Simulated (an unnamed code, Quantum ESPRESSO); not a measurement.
# STM maps of alpha-In2Te3 ferroelectric layer, 1 layer, part 2 of 3

Aim: filled- and empty-state images of alpha-In2Te3 ferroelectric layer, 1 layer in the Tersoff-Hamann picture.

Quantum ESPRESSO 7.5; plane-wave DFT, PBE, GBRV ultrasoft pseudopotentials; geometry and cross-check by the unnamed code with PAW datasets.

So far. Step 2 (Geometry from the unnamed code): The relaxation lowers the energy by 28 meV an atom. Step 4 (Potential by pp.x): The vacuum slopes by 61 meV/Å, alike on both sides: the field of the images of an uncorrected polar slab, so these levels are no clean work functions.

## (7) Image for the window 0 to 1 eV

The input, ildos1.in:

```
&inputpp
  prefix = 'nscf'
  outdir = './out'
  filplot = 'ildos1.dat'
  plot_num = 10
  emin = -0.0151
  emax = 0.9849
/
```

Command:

```bash
> OMP_NUM_THREADS=1 mpirun -n 4 pp.x -in ildos1.in > ildos1.out
```

This step gave:

* corrugation, 0 to 1 eV, current set at 2.5 Å: 0.8681 Å
* corrugation, 0 to 1 eV, current set at 3.5 Å: 0.4741 Å
* decay constant κ of the states from 0 to 1 eV (the density falls as exp(−2κz)): 1.128 Å⁻¹

Window 0 to 1 eV. The planar mean of the window's density by height over the top atom:

```csv
height over the top atom (Å),planar mean of the window's density (e/Å³)
1.50,0.00263
1.70,0.00174
1.90,0.00114
2.10,7.3e-4
2.30,4.7e-4
2.50,3.0e-4
2.70,1.9e-4
2.90,1.2e-4
3.10,7.8e-5
3.30,5.0e-5
3.50,3.2e-5
3.70,2.0e-5
3.90,1.3e-5
4.10,8.2e-6
4.30,5.2e-6
4.50,3.3e-6
4.70,2.2e-6
4.90,1.4e-6
```

Density over a1 and a2. Window 0 to 1 eV about the Fermi level; constant height, 2.5 Å over the top atom.

Values in units of 1e-4 e/Å³, 12 rows by 16 columns, each cell a mean:
```
6.3 5.8 5.0 4.2 3.4 2.7 2.2 2.0 2.1 2.4 3.0 3.7 4.6 5.4 6.1 6.4
5.4 4.9 4.2 3.5 2.8 2.4 2.1 2.1 2.3 2.7 3.3 4.0 4.7 5.3 5.7 5.7
4.3 3.8 3.3 2.8 2.4 2.1 2.1 2.1 2.4 2.8 3.3 3.8 4.3 4.6 4.7 4.6
3.1 2.8 2.5 2.3 2.1 2.0 2.0 2.1 2.4 2.6 3.0 3.3 3.5 3.6 3.6 3.4
2.4 2.2 2.1 2.1 2.0 2.0 2.0 2.1 2.2 2.3 2.4 2.5 2.6 2.6 2.6 2.5
2.0 2.1 2.1 2.2 2.2 2.2 2.1 2.0 2.0 1.9 1.9 1.9 1.9 1.9 1.9 1.9
2.1 2.4 2.6 2.6 2.6 2.5 2.2 2.0 1.8 1.6 1.5 1.4 1.4 1.5 1.7 1.9
2.7 3.1 3.3 3.3 3.1 2.8 2.4 2.0 1.6 1.4 1.2 1.2 1.4 1.6 1.9 2.3
3.7 4.1 4.2 4.0 3.6 3.1 2.5 2.0 1.6 1.3 1.3 1.3 1.6 2.0 2.6 3.2
4.9 5.2 5.1 4.7 4.0 3.3 2.5 2.0 1.6 1.4 1.5 1.8 2.3 2.9 3.6 4.3
5.9 6.0 5.6 4.9 4.1 3.2 2.5 2.0 1.7 1.7 1.9 2.4 3.1 3.9 4.8 5.5
6.5 6.2 5.6 4.8 3.8 3.0 2.4 2.0 1.9 2.0 2.5 3.1 4.0 4.8 5.7 6.3
```
Columns: a1 from 0 to 0.975; rows upwards: a2 from 0 to 0.975.

Tip height over the top atom over a1 and a2. Window 0 to 1 eV about the Fermi level; constant current, set by the mean density at 2.5 Å.

Values in Å, 12 rows by 16 columns, each cell a mean:
```
2.79 2.76 2.71 2.64 2.55 2.45 2.35 2.30 2.32 2.39 2.50 2.59 2.68 2.74 2.78 2.79
2.74 2.70 2.64 2.56 2.47 2.39 2.32 2.32 2.37 2.45 2.54 2.62 2.69 2.73 2.75 2.76
2.65 2.60 2.53 2.46 2.38 2.32 2.30 2.33 2.39 2.47 2.54 2.60 2.65 2.68 2.69 2.68
2.52 2.47 2.41 2.36 2.31 2.29 2.29 2.33 2.38 2.44 2.49 2.53 2.56 2.58 2.57 2.55
2.38 2.35 2.33 2.31 2.29 2.29 2.30 2.32 2.34 2.37 2.40 2.42 2.43 2.43 2.42 2.40
2.29 2.31 2.33 2.34 2.34 2.34 2.32 2.30 2.28 2.27 2.26 2.26 2.26 2.26 2.26 2.27
2.33 2.38 2.42 2.44 2.43 2.40 2.35 2.29 2.21 2.15 2.09 2.07 2.08 2.12 2.19 2.26
2.45 2.51 2.54 2.54 2.51 2.47 2.38 2.29 2.17 2.05 1.97 1.96 2.04 2.15 2.27 2.37
2.59 2.63 2.64 2.62 2.58 2.51 2.41 2.29 2.14 2.02 1.97 2.03 2.17 2.30 2.43 2.52
2.70 2.72 2.71 2.68 2.62 2.54 2.42 2.29 2.15 2.08 2.10 2.21 2.35 2.47 2.58 2.65
2.77 2.77 2.75 2.70 2.63 2.53 2.41 2.29 2.19 2.18 2.27 2.38 2.51 2.61 2.69 2.74
2.80 2.79 2.75 2.69 2.60 2.50 2.39 2.29 2.25 2.30 2.40 2.51 2.62 2.69 2.76 2.79
```
Columns: a1 from 0 to 0.975; rows upwards: a2 from 0 to 0.975.

Density over a1 and a2. Window 0 to 1 eV about the Fermi level; constant height, 3.5 Å over the top atom.

Ten even steps from '_' (1.85 × 1e-5 e/Å³) to '@' (5.20 × 1e-5 e/Å³), each cell a mean:
```
@@@@@@%%%%##**++====--::::::::::::::----==++++**##%%%%@@@@@@
@@@@%%####**++++==----::::::::::::----====++**####%%%%@@@@@@
%%%%####**++++==------::::::::::------==++++**####%%%%%%%%%%
####****++++==------::::::::::::----====++++****######%%%%##
****++++====------::::::::::::------====++++********######**
++++====------::::::::::::::::::----======++++++++++++++++++
====--------::::::::::::::::::::--------====================
------::::::::::::::::::::::::::::--------------------------
::::::::::::::::::::::::::::::::::::::::::::::::::::::::::::
::::::::::::::::::::::::::::::::::::::::::::........::::::::
::::::::::::::::::::::::::::::::............................
::::::::------------::::::::::......________________........
::::------------------::::::......____________________....::
------============------::::....____________________....::::
======++++++++======----::::....__________________....::::--
++++++******++++++==----::::....________________....::----==
**************++++====--::::....____________....::::--====++
############****++====--::::....__________....::----==++****
%%%%%%%%%%####**++====--::::....______....::::--====++**####
@@@@@@@@%%%%##**++====--::::............::::--==++++**##%%%%
@@@@@@@@%%%%##**++====--::::........::::::--==++****##%%@@@@
@@@@@@@@%%##****++==----::::::..::::::----==++++**##%%@@@@@@
```
Columns: a1 from 0 to 0.975; rows upwards: a2 from 0 to 0.975.

Tip height over the top atom over a1 and a2. Window 0 to 1 eV about the Fermi level; constant current, set by the mean density at 3.5 Å.

Ten even steps from '_' (3.22 Å) to '@' (3.69 Å), each cell a mean:
```
@@@@@@@@@@%%####****++======----====++++**####%%%%@@@@@@@@@@
@@@@@@@@%%%%####**++++==============++****####%%%%@@@@@@@@@@
@@@@%%%%%%##****++++==============++++**####%%%%%%@@@@@@@@@@
%%%%%%####****++++==============++++****######%%%%%%%%@@@@%%
%%######****++++================++++******######%%%%%%%%%%%%
##******++++++==================++++++******################
**++++++++======================++++++++********************
++++================================++++++++++++++++++++++++
============================================================
----============================----------------------------
----========================--------::::::::::::::::::::----
--========++++++++++======------::::::..............::::::--
====++++++++++++++++++====----::::....__________....::::----
++++++************++++====----::....____________....::----==
++******######******++++==----::..____________....::--====++
**##############****++++==----::..__________....::--==++++**
##%%%%%%%%%%######****++==----::..________..::----==++****##
%%%%%%%%%%%%%%%%##****++==----::..........::--==++++**####%%
@@@@@@@@@@%%%%%%##****++==----::::..::::::--==++****##%%%%%%
@@@@@@@@@@@@%%%%##****++==----::::::::----==++**####%%%%@@@@
@@@@@@@@@@@@%%%%##**++++==------::----====++**####%%%%@@@@@@
@@@@@@@@@@%%%%####**++++==----------====++**####%%%%@@@@@@@@
```
Columns: a1 from 0 to 0.975; rows upwards: a2 from 0 to 0.975.

## (8) Image for the window -0.3 to 0 eV

The input, ildos2.in:

```
&inputpp
  prefix = 'nscf'
  outdir = './out'
  filplot = 'ildos2.dat'
  plot_num = 10
  emin = -0.3151
  emax = -0.0151
/
```

Command:

```bash
> OMP_NUM_THREADS=1 mpirun -n 4 pp.x -in ildos2.in > ildos2.out
```

Window -0.3 to 0 eV. The planar mean of the window's density stays at 0 e/Å³ for height over the top atom from 1.5 to 4.9 Å.

The density is 0 e/Å³ all over the map of a1 and a2.

## (9) States from 0 to 2.2 eV

The input, ildos3.in:

```
&inputpp
  prefix = 'nscf'
  outdir = './out'
  filplot = 'ildos3.dat'
  plot_num = 10
  emin = -0.0151
  emax = 2.1849
/
```

Command:

```bash
> OMP_NUM_THREADS=1 mpirun -n 4 pp.x -in ildos3.in > ildos3.out
```

Numbers from this step:

| Item | Value |
| --- | --- |
| corrugation, 0 to 2.2 eV, current set at 2.5 Å | 0.6742 Å |
| corrugation, 0 to 2.2 eV, current set at 3.5 Å | 0.3472 Å |
| decay constant κ of the states from 0 to 2.2 eV (the density falls as exp(−2κz)) | 1.081 Å⁻¹ |

Window 0 to 2.2 eV. Table of planar mean of the window's density by height over the top atom:

```csv
height over the top atom (Å),planar mean of the window's density (e/Å³)
1.50,0.00650
1.70,0.00430
1.90,0.00281
2.10,0.00182
2.30,0.00118
2.50,7.6e-4
2.70,4.9e-4
2.90,3.2e-4
3.10,2.1e-4
3.30,1.3e-4
3.50,8.7e-5
3.70,5.7e-5
3.90,3.7e-5
4.10,2.4e-5
4.30,1.6e-5
4.50,1.0e-5
4.70,6.8e-6
4.90,4.5e-6
```

Tip height over the top atom over a1 and a2. Window 0 to 2.2 eV about the Fermi level; constant current, set by the mean density at 2.5 Å.

Values in Å, 12 rows by 16 columns, each cell a mean:
```
2.77 2.75 2.70 2.64 2.55 2.45 2.34 2.28 2.30 2.39 2.50 2.59 2.67 2.73 2.76 2.78
2.73 2.69 2.63 2.55 2.45 2.35 2.27 2.26 2.33 2.43 2.53 2.61 2.68 2.72 2.74 2.75
2.64 2.59 2.52 2.43 2.33 2.24 2.21 2.25 2.34 2.44 2.53 2.60 2.65 2.68 2.69 2.68
2.52 2.46 2.38 2.30 2.22 2.17 2.19 2.25 2.34 2.42 2.49 2.54 2.58 2.59 2.59 2.57
2.38 2.33 2.27 2.22 2.19 2.18 2.21 2.25 2.31 2.37 2.42 2.45 2.47 2.47 2.46 2.43
2.29 2.28 2.27 2.27 2.27 2.27 2.27 2.27 2.28 2.30 2.32 2.33 2.34 2.33 2.32 2.30
2.33 2.36 2.39 2.40 2.39 2.38 2.34 2.30 2.26 2.23 2.21 2.20 2.20 2.22 2.25 2.29
2.46 2.50 2.52 2.52 2.50 2.47 2.41 2.34 2.25 2.18 2.13 2.13 2.17 2.24 2.32 2.39
2.59 2.62 2.63 2.62 2.58 2.53 2.45 2.36 2.25 2.17 2.13 2.17 2.27 2.37 2.46 2.53
2.69 2.71 2.70 2.68 2.63 2.56 2.46 2.36 2.25 2.19 2.21 2.30 2.41 2.51 2.60 2.65
2.76 2.76 2.74 2.70 2.64 2.55 2.45 2.34 2.26 2.25 2.32 2.43 2.54 2.62 2.69 2.73
2.78 2.77 2.74 2.69 2.61 2.52 2.41 2.31 2.28 2.32 2.42 2.53 2.62 2.69 2.74 2.77
```
Columns: a1 from 0 to 0.975; rows upwards: a2 from 0 to 0.975.

## (10) Cross-check with the unnamed code

A second code with its own PAW datasets, on the same atoms.

Level of this step: plane-wave DFT, PBE, unnamed-code PAW (unnamed code).

The input, input.yaml:

```yaml
crystal:
  lattice:
    - [4.4, 0.0, 0.0]
    - [-2.2, 3.8105117767, 0.0]
    - [0.0, 0.0, 23.3523847121]
  atoms:
    - { symbol: Te, position: [0.0, 0.0, 0.345584891] }
    - { symbol: In, position: [0.3333333333, 0.6666666667, 0.4038718886] }
    - { symbol: Te, position: [0.3333333333, 0.6666666667, 0.52210029] }
    - { symbol: In, position: [0.6666666667, 0.3333333333, 0.5988933457] }
    - { symbol: Te, position: [0.0, 0.0, 0.6618134095] }
kpoints:
  mp_grid: { grid: [18, 18, 1] }
hamiltonian:
  xc: pbe
scf:
  occupations: { method: fermi_dirac, width: 0.05 }
  convergence: { dr2_threshold: 1.0e-08 }
output:
  band_densities:
    - { e_range: [-1.0, 0.0] }
    - { e_range: [0.0, 1.0] }
    - { e_range: [-0.3, 0.0] }
    - { e_range: [0.0, 2.2] }
  write_potential: true
  write_density: true
  volumetric_format: npy
```

Command:

```bash
> dft run input.yaml --threads 4 --pin off --max-ram 8192MiB --backend cpu --events-out ev --progress --plain --runs-dir out
```

Wall time 20 s (4 threads); peak memory 1.1 GiB; 77 s of CPU time.

Numbers from this step:

| Item | Value |
| --- | --- |
| free energy | -32136.9174 eV |
| Fermi energy | 0.7225 eV |
| gap by band count | 0.6421 eV |
| corrugation, -1 to 0 eV, current set at 2.5 Å | 1.136 Å |
| corrugation, -1 to 0 eV, current set at 3.5 Å | 0.6349 Å |
| decay constant κ of the states from -1 to 0 eV (the density falls as exp(−2κz)) | 1.348 Å⁻¹ |
| apparent barrier height (κ/0.512)², -1 to 0 eV | 6.926 eV |
| corrugation, 0 to 1 eV, current set at 2.5 Å | 0.8301 Å |
| corrugation, 0 to 1 eV, current set at 3.5 Å | 0.4573 Å |
| decay constant κ of the states from 0 to 1 eV (the density falls as exp(−2κz)) | 1.124 Å⁻¹ |
| apparent barrier height (κ/0.512)², 0 to 1 eV | 4.812 eV |
| corrugation, 0 to 2.2 eV, current set at 2.5 Å | 0.6702 Å |
| corrugation, 0 to 2.2 eV, current set at 3.5 Å | 0.3543 Å |
| decay constant κ of the states from 0 to 2.2 eV (the density falls as exp(−2κz)) | 1.071 Å⁻¹ |

[end of part 2 of 3]

[Logs are printed without paths, hosts, clocks, repeated set-up lines and the standing remarks that a program may print on its own settings, such as how far it seeks lower states.]

[Hosts, paths, dates, database ids (printed as entryN), source tags and the programs' standing remarks are cut or masked in the printed files.]

[Maps of the electrostatic potential energy from the unnamed code leave out the sawtooth potential of an applied field or a dipole correction, so their vacuum need not be flat; planar profiles and work functions include it.]
